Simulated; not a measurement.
# I(V) of Mg(0001) + 1 ML H (hollow) / vacuum / Mg(0001), part 2 of 2

Does a monolayer on one electrode make the current depend on the sign of the bias? Case: Mg(0001) + 1 ML H (hollow) / vacuum / Mg(0001).

unnamed code; plane-wave DFT, PBE, PAW files; relaxation of a short slab with its outermost layers held (the session's first sound run).

So far. Step 2 (Relaxation of a short slab): The largest force component on a free atom ends at 0.0071 eV/Å, under the tolerance of 0.03, after 3 steps.

## 3. Current against voltage

Bulk layers are now laid under and over the relaxed middle, so that the leads repeat exactly. The density is solved on a 7×7 mesh with one point along the slab's normal, since vacuum closes the cell; the transmission takes a finer 16×16 mesh, because tunnelling weighs small parts of the zone. The current is taken at 300 K, and the energy step of 0.036 eV resolves that Fermi function; the density is filled with the wider smearing of 0.1 eV, which the coarser mesh needs. The outer part of each lead acts as a reservoir. Both signs of the bias are run because the two electrodes differ.

o

This step: plane-wave DFT, PBE, PAW files; density and current solved under bias between two reservoirs (Landauer), middle relaxed in a short slab, bulk layers laid on.

System of this step: Mg(0001) + 1 ML H (hollow) / vacuum / Mg(0001). The cell holds 22 atoms: 21 Mg and 1 H. Cell: a = 3.209 Å, b = 3.209 Å, c = 68.785 Å, α = 90.0°, β = 90.0°, γ = 120.0°. It derives from Mg. Regions: left lead, 12 atoms (11 Mg and 1 H); right lead, 10 atoms (10 Mg). Vacuum lies along c.

Contents of input.yaml:

```yaml
crystal:
  lattice:
    - [3.20927, 0.0, 0.0]
    - [-1.604635, 2.7793093476, 0.0]
    - [0.0, 0.0, 68.7845639956]
  atoms:
    - { symbol: Mg, position: [0.0, 0.0, 0.1017670185] }
    - { symbol: Mg, position: [0.3333333333, 0.6666666667, 0.1396412864] }
    - { symbol: Mg, position: [0.0, 0.0, 0.1775155542] }
    - { symbol: Mg, position: [0.3333333333, 0.6666666667, 0.2153898221] }
    - { symbol: Mg, position: [0.0, 0.0, 0.2532640899] }
    - { symbol: Mg, position: [0.3333333333, 0.6666666667, 0.2911383577] }
    - { symbol: Mg, position: [0.0, 0.0, 0.3290126256] }
    - { symbol: Mg, position: [0.3333333333, 0.6666666667, 0.3668868934] }
    - { symbol: Mg, position: [0.0, 0.0, 0.4047611613] }
    - { symbol: Mg, position: [0.3333333333, 0.6666666667, 0.4424809228] }
    - { symbol: Mg, position: [0.0, 0.0, 0.4803704045] }
    - { symbol: H, position: [0.3333333333, 0.6666666667, 0.4926340866] }
    - { symbol: Mg, position: [0.0, 0.0, 0.5566671861] }
    - { symbol: Mg, position: [0.3333333333, 0.6666666667, 0.5952388387] }
    - { symbol: Mg, position: [0.0, 0.0, 0.6331131066] }
    - { symbol: Mg, position: [0.3333333333, 0.6666666667, 0.6709873744] }
    - { symbol: Mg, position: [0.0, 0.0, 0.7088616423] }
    - { symbol: Mg, position: [0.3333333333, 0.6666666667, 0.7467359101] }
    - { symbol: Mg, position: [0.0, 0.0, 0.7846101779] }
    - { symbol: Mg, position: [0.3333333333, 0.6666666667, 0.8224844458] }
    - { symbol: Mg, position: [0.0, 0.0, 0.8603587136] }
    - { symbol: Mg, position: [0.3333333333, 0.6666666667, 0.8982329815] }
kpoints:
  mp_grid: { grid: [7, 7, 1] }
hamiltonian:
  xc: pbe
scf:
  occupations: { method: fermi_dirac, width: 0.1 }
  max_iter: 80
output:
  current_voltage:
    leads: [[3, 5], [17, 19]]
    bias: [0.5, -0.5, 1.0, -1.0]
    kmesh: [16, 16]
    de: 0.036
    electrode_ends: [11, 12]
  write_potential: true
  write_density: true
  volumetric_format: npy
  elf: true
```

Started as:

```bash
$ dft run input.yaml --threads 8 --pin off --max-ram 14336MiB --backend cpu --events-out ev --progress --plain --runs-dir out
```

Numbers of over 12 decimals in the logs are rounded to 6 here.

What it wrote:

```text
[...]
Crystal: 22 atoms, lattice volume = 613.528 Å³
Basis set: ecut = 420 eV, 12169 PW (Γ)
Bands: 128, of which v1, the nominal top of the filled ones, is band 106 counted from 1 (105 counted from 0)
Symmetry: 6 space group operations
[...]
k-points: 8 of 49 (time reversal used)
[...]
SCF iter   1: F=—  HF=-40415.185195 eV  |F-HF|=—  |Δ(HF+E_count)|=         —  Δρ=5.05e-3  dr2=1.13e2  ethr=1.77e-3  ⟨swp⟩=9.8  Hψ=4472  notcnv=0  defer=30
[...]
SCF iter   7: F=-40414.794008 eV  HF=-40414.794008 eV  |F-HF|=7.24e-9  |Δ(HF+E_count)|=   1.37e-8  Δρ=8.18e-7  dr2=1.26e-8  ethr=4.74e-11  ⟨swp⟩=14.2  Hψ=3682  notcnv=0
SCF 1 converged in 7 iterations: F = -40414.794008 eV  dr2 = 1.26e-8
[...]
bias +0 V, iteration  1: dr2 2.10e-2 eV, mean Fermi level 3.7972 eV
bias +0 V, iteration  2: dr2 2.20e-4 eV, mean Fermi level 3.8004 eV
bias +0 V, iteration  3: dr2 2.24e-5 eV, mean Fermi level 3.8009 eV
bias +0 V, iteration  4: dr2 4.60e-7 eV, mean Fermi level 3.8010 eV
bias +0 V, iteration  5: dr2 1.35e-8 eV, mean Fermi level 3.8010 eV
bias +0.5 V, iteration  1: dr2 8.24e1 eV, mean Fermi level 3.7530 eV
bias +0.5 V, iteration  2: dr2 4.49e0 eV, mean Fermi level 3.7957 eV
bias +0.5 V, iteration  3: dr2 1.00e-2 eV, mean Fermi level 3.7944 eV
bias +0.5 V, iteration  4: dr2 1.35e-3 eV, mean Fermi level 3.7955 eV
bias +0.5 V, iteration  5: dr2 9.07e-5 eV, mean Fermi level 3.7953 eV
bias +0.5 V, iteration  6: dr2 9.40e-6 eV, mean Fermi level 3.7953 eV
bias +0.5 V, iteration  7: dr2 6.54e-8 eV, mean Fermi level 3.7953 eV
bias -0.5 V, iteration  1: dr2 1.41e-2 eV, mean Fermi level 3.8074 eV
bias -0.5 V, iteration  2: dr2 1.84e-3 eV, mean Fermi level 3.8075 eV
bias -0.5 V, iteration  3: dr2 5.67e-6 eV, mean Fermi level 3.8075 eV
bias -0.5 V, iteration  4: dr2 7.06e-7 eV, mean Fermi level 3.8076 eV
bias -0.5 V, iteration  5: dr2 3.03e-7 eV, mean Fermi level 3.8076 eV
bias -0.5 V, iteration  6: dr2 9.58e-9 eV, mean Fermi level 3.8076 eV
bias +1 V, iteration  1: dr2 1.40e-2 eV, mean Fermi level 3.7883 eV
bias +1 V, iteration  2: dr2 6.50e-4 eV, mean Fermi level 3.7874 eV
bias +1 V, iteration  3: dr2 2.17e-4 eV, mean Fermi level 3.7873 eV
bias +1 V, iteration  4: dr2 5.70e-5 eV, mean Fermi level 3.7874 eV
bias +1 V, iteration  5: dr2 3.66e-6 eV, mean Fermi level 3.7874 eV
bias +1 V, iteration  6: dr2 1.85e-7 eV, mean Fermi level 3.7874 eV
bias +1 V, iteration  7: dr2 1.61e-8 eV, mean Fermi level 3.7874 eV
bias -1 V, iteration  1: dr2 6.33e-3 eV, mean Fermi level 3.8151 eV
bias -1 V, iteration  2: dr2 7.24e-4 eV, mean Fermi level 3.8138 eV
bias -1 V, iteration  3: dr2 4.13e-5 eV, mean Fermi level 3.8136 eV
bias -1 V, iteration  4: dr2 1.76e-6 eV, mean Fermi level 3.8136 eV
bias -1 V, iteration  5: dr2 3.27e-8 eV, mean Fermi level 3.8136 eV
transmission: 114 of 1140 steps passed
transmission: 228 of 1140 steps passed
[...]
transmission: 1170 of 1170 steps passed
[...]
SCF converged after 7 iterations
Free energy (F): -40414.794008 eV
[...]
Internal energy: -40414.481599 eV  (E = F + TS)
E sigma→0 (E₀):  -40414.637803 eV
Entropy (-TS):   -0.312409 eV (-14.200 meV/atom)
Fermi energy:    3.797065 eV
[...]
--- Band table (eV; the first three rows and the last of 8) ---
  k-point 0: bands = [... 102 lower, 0.7661, 1.3993, 1.6791, 2.1689, 2.3812, 3.2496, 3.5168, 4.2181, ... 18 higher]
  k-point 1: bands = [... 102 lower, 1.1503, 1.7720, 2.0626, 2.5374, 2.7488, 3.6208, 3.8873, 4.5841, ... 18 higher]
  k-point 2: bands = [... 102 lower, 2.2862, 2.8647, 3.1847, 3.6292, 3.8480, 4.6591, 4.9272, 5.5470, ... 18 higher]
  k-point 7: bands = [... 102 lower, 4.1349, 4.1376, 4.1507, 4.1636, 4.1785, 4.2218, 4.2872, 4.3531, ... 18 higher]
--- Current–voltage curve ---
  leads      : [3, 5] from 7.00 to 33.04 and [17, 19] from 40.94 to 61.78 Å, reservoirs outside 23.57 and 48.52
  electrodes : end at 33.89 and 38.29 Å
  density    : 170 bands, filled at a thermal energy of 1.000e-1 eV; current at 300 K
  bias (V)   current (A)   every other point   every other energy   edges, levels   drop (V)   electrons moved   misfit (meV)   iterations
        +0      0.0000e0            0.0000e0             0.0000e0        0.0000e0     +0.000            0.00e0           41.9   5
      +0.5     1.0976e-6           1.0402e-6            1.0973e-6       1.8050e-9     +0.482           9.76e-3           43.6   7
      -0.5    -1.0034e-6          -9.8699e-7           -1.0033e-6      2.2440e-10     -0.489          -9.92e-3           37.8   6
        +1     2.2244e-6           2.1516e-6            2.2240e-6      2.4728e-10     +0.971           1.98e-2           44.0   7
        -1    -2.3700e-6          -2.4686e-6           -2.3699e-6       2.8397e-9     -0.975          -1.95e-2           32.9   5
  At 0 V the conductance is 2.5906e-6 S, 2.9044e13 S/m².
```

Run time: 6.6 min. Hardware: 8 threads of Arm Neoverse N1, shared host; peak memory 3.8 GiB; 42 min of CPU time.

In the SCF lines HF is the Harris–Foulkes energy and dr2 the Hartree energy of the density residual, in eV; the loop may stop once dr2 is under the threshold and the program's other checks hold. Hψ counts applications of the Hamiltonian.

This step gave:

| Item | Value |
| --- | --- |
| free energy | -40414.7940 eV |
| energy at zero smearing | -40414.6378 eV |
| Fermi energy | 3.797 eV |
| conductance at 0 V | 2.90e13 S/m² |
| conductance at 0 V per cell | 0.03344 G₀ |
| current at 0.5 V | 1.10e-6 A |
| voltage drop at 0.5 V | 0.4817 V |
| current at -0.5 V | -1.00e-6 A |
| voltage drop at -0.5 V | -0.4892 V |
| current at 1 V | 2.22e-6 A |
| voltage drop at 1 V | 0.9713 V |
| current at -1 V | -2.37e-6 A |
| voltage drop at -1 V | -0.9748 V |
| cell area | 8.920 Å² |
| I/V at the lowest positive bias, per cell | 0.02833 G₀ |

Cell area 8.920 Å². The current through one cell, I by bias:

| bias (V) | current through one cell, I (μA) |
| --- | --- |
| -1.000 | -2.37 |
| -0.500 | -1.00 |
| 0.000 | 0 |
| 0.500 | 1.10 |
| 1.000 | 2.22 |

Curves for up to five of the biases; the window between the two Fermi levels is ±V/2. Transmission per spin, zone mean against energy, zero at the mean Fermi level; read off at these points:

| energy (eV) | 0 V | 0.5 V | -0.5 V | 1 V | -1 V |
| --- | --- | --- | --- | --- | --- |
| -0.792 | - | - | - | 0.0159 | 0.0137 |
| -0.684 | - | - | - | 0.0134 | 0.0122 |
| -0.576 | - | - | - | 0.0147 | 0.0132 |
| -0.468 | - | 0.0143 | 0.0133 | 0.0173 | 0.0169 |
| -0.324 | - | 0.0179 | 0.0168 | 0.0164 | 0.0151 |
| -0.216 | 0.0255 | 0.0200 | 0.0181 | 0.0201 | 0.0214 |
| -0.108 | 0.0302 | 0.0254 | 0.0230 | 0.0220 | 0.0221 |
| 0.000 | 0.0316 | 0.0278 | 0.0249 | 0.0245 | 0.0251 |
| 0.108 | 0.0389 | 0.0320 | 0.0293 | 0.0312 | 0.0292 |
| 0.216 | 0.0469 | 0.0339 | 0.0324 | 0.0369 | 0.0371 |
| 0.324 | - | 0.0448 | 0.0396 | 0.0411 | 0.0467 |
| 0.468 | - | 0.0596 | 0.0507 | 0.0469 | 0.0556 |
| 0.576 | - | - | - | 0.0584 | 0.0662 |
| 0.684 | - | - | - | 0.0617 | 0.0725 |
| 0.792 | - | - | - | 0.0663 | 0.0872 |

Table of open channels of the leads at 0 V, zone mean by energy, zero at the Fermi level:

| energy (eV) | channels left | channels right |
| --- | --- | --- |
| -0.288 | 0.824 | 0.848 |
| -0.252 | 0.824 | 0.824 |
| -0.216 | 0.824 | 0.871 |
| -0.180 | 0.871 | 0.895 |
| -0.144 | 0.895 | 0.941 |
| -0.108 | 0.941 | 0.941 |
| -0.072 | 0.941 | 0.941 |
| -0.036 | 0.941 | 0.941 |
| 0.000 | 0.941 | 0.918 |
| 0.036 | 0.918 | 1.06 |
| 0.072 | 1.06 | 1.06 |
| 0.108 | 1.06 | 0.965 |
| 0.144 | 0.965 | 0.941 |
| 0.180 | 0.988 | 1.08 |
| 0.216 | 1.08 | 1.01 |
| 0.252 | 1.01 | 1.01 |
| 0.288 | 1.01 | 0.965 |

Table of Hartree potential energy less that at 0 V, planar mean by z:

```
z (Å)  0.5 V (eV)  -0.5 V (eV)  1 V (eV)  -1 V (eV)
    5       0.228       -0.225     0.455     -0.451
   10       0.245       -0.242     0.486     -0.485
   15       0.242       -0.242     0.482     -0.486
   20       0.238       -0.235     0.476     -0.471
   25       0.236       -0.239     0.474     -0.476
   30       0.232       -0.240     0.471     -0.477
   35      0.0822      -0.0804     0.181     -0.142
   40      -0.249        0.249    -0.504      0.492
   45      -0.247        0.249    -0.500      0.493
   50      -0.244        0.253    -0.492      0.502
   55      -0.255        0.256    -0.514      0.510
   60      -0.256        0.258    -0.512      0.514
   65      -0.204        0.194    -0.398      0.390
```

Valence density in the ca plane at fractional y = 0.667, with atoms of Mg and H within 0.2 Å of it. It is the smooth field of the valence electrons, not physical close to the nuclei.

Ten steps, logarithmic in the rise over the least value, from '0' (0 e/Å³) to '9' (18 e/Å³), each cell a mean:
```
00000011000000000000110000000000000110000000
00000011000000000000110000000000000110000000
10000000000001100000011100000000000000000011
41000000000014521000011210000000000000000245
94100000000159961000113431000000000000001599
95100000000159961000113431000000000000001699
52000000000025631000012211000000000000000256
10000000000001110000011100000000000000000011
```
Columns run along c (16.0 Å, from fractional 0.37 to 0.60 of the cell), rows up along a (3.2 Å). Atoms in or near the plane, at fractional coordinates: Mg at (0.44, 0.33), H at (0.49, 0.33), Mg at (0.60, 0.33).

Electrostatic potential energy in the ca plane at fractional y = 0.667, with atoms of Mg and H within 0.2 Å of it. With pseudopotentials it is smooth inside the atoms' cores, unlike the true potential.

Ten even steps from '0' (-49 eV) to '9' (7 eV), each cell a mean:
```
99999888899999999998878899999999998888999999
99999888899999999998878899999999998888999999
88999988999988889999888999999999998889999888
57899999999875468999999899999999999999998744
04899999999840027999997479999999999999998400
04899999999830027999997269999999999999997300
37899999999863368999999899999999999999998633
88999988999988889999888999999999998889999888
```
Columns run along c (16.0 Å, from fractional 0.37 to 0.60 of the cell; values clipped at the 3rd and 97th percentile), rows up along a (3.2 Å). Atoms in or near the plane, at fractional coordinates: Mg at (0.44, 0.33), H at (0.49, 0.33), Mg at (0.60, 0.33).

ELF in the ca plane at fractional y = 0.667, with atoms of Mg and H within 0.2 Å of it. It is the smooth field of the valence electrons, not physical close to the nuclei.

Values in units of 1e-1, 5 rows by 16 columns, each cell a mean:
```
5.1 3.9 0.7 3.6 4.9 5.0 5.8 0.8 1.1 0.8 0.4 4.1 1.8 1.5 4.8 5.2
3.0 4.7 1.7 4.5 3.3 2.6 5.4 1.5 4.5 2.9 0.4 4.3 3.2 2.8 4.5 2.3
2.1 5.3 5.5 5.8 2.1 2.6 3.0 4.4 9.7 7.6 0.4 4.5 7.0 6.2 3.1 3.1
2.4 5.2 6.0 5.8 2.4 2.9 2.4 4.8 9.9 8.2 0.4 4.5 7.4 6.5 2.9 3.4
2.0 5.1 3.2 5.2 2.2 1.6 4.6 2.6 7.4 5.1 0.4 4.4 4.9 4.2 4.0 1.5
```
Columns run along c (16.0 Å, from fractional 0.37 to 0.60 of the cell), rows up along a (3.2 Å). Atoms in or near the plane, at fractional coordinates: Mg at (0.44, 0.33), H at (0.49, 0.33), Mg at (0.60, 0.33).

The biased cycles converged, and the potential of a lead differs from one period to the next by at most 44 meV, within some hundredths of an eV as wanted.

By hand: at 1 V the transmission averages 0.0284 per spin between −V/2 and V/2, so I ≈ G0 T V = 7.748×10⁻⁵ S × 0.0284 × 1 V = 2.2e-6 A, against 2.2e-6 A from the program's sum.

## 4. Slope of the curve

b

This step: plane-wave DFT, PBE, PAW files; density and current solved under bias between two reservoirs (Landauer), differences of the sweep.

The dI/dV by differences by bias:

| bias (V) | dI/dV by differences (G0 a cell) |
| --- | --- |
| -0.750 | 0.0353 |
| -0.250 | 0.0259 |
| 0.250 | 0.0283 |
| 0.750 | 0.0291 |

Rectification, by row:

```
|V| (V)  I(+V) / |I(-V)|
    0.5            1.094
      1           0.9386
```

## 5. Results

```json
{
  "conductance at 0 V": "2.9e13 S/m²",
  "current density at -1 V": "-2.66e13 A/m²",
  "current density at -0.5 V": "-1.12e13 A/m²",
  "current density at 0.5 V": "1.23e13 A/m²",
  "current density at 1 V": "2.49e13 A/m²",
  "voltage drop at 1 V": "0.971 V"
}
```

In words: The junction passes 2.5e13 A/m² at 1 V and has a conductance of 2.9e13 S/m² at 0 V. With 0.033 G0 per surface cell the junction is in the tunnelling regime. 97.1 % of the bias falls between the cuts in the two leads at 1 V, the rest at the reservoirs. From 0.5 to 1 V in size, I/V changes by a factor of 1.0 on the positive branch (near linear) and 1.2 on the negative one (superlinear). At ±1 V the two directions differ by 6.5 % (15 % on the half mesh), too little to show a rectification. On every other k-point the current differs by up to 5.2 % (at 0.5 V), a sign, though no proof, that the mesh serves. After relaxation the H layer stands 0.84 Å over the lower face and 4.4 Å under the upper one. A full monolayer in a 1×1 cell is an idealisation; many of these adsorbates order at lower coverage.

[Logs are printed without paths, hosts, clocks, repeated set-up lines and the standing remarks that a program may print on its own settings, such as how far it seeks lower states.]

[Hosts, paths, dates, database ids (printed as entryN), source tags and the programs' standing remarks are cut or masked in the printed files.]
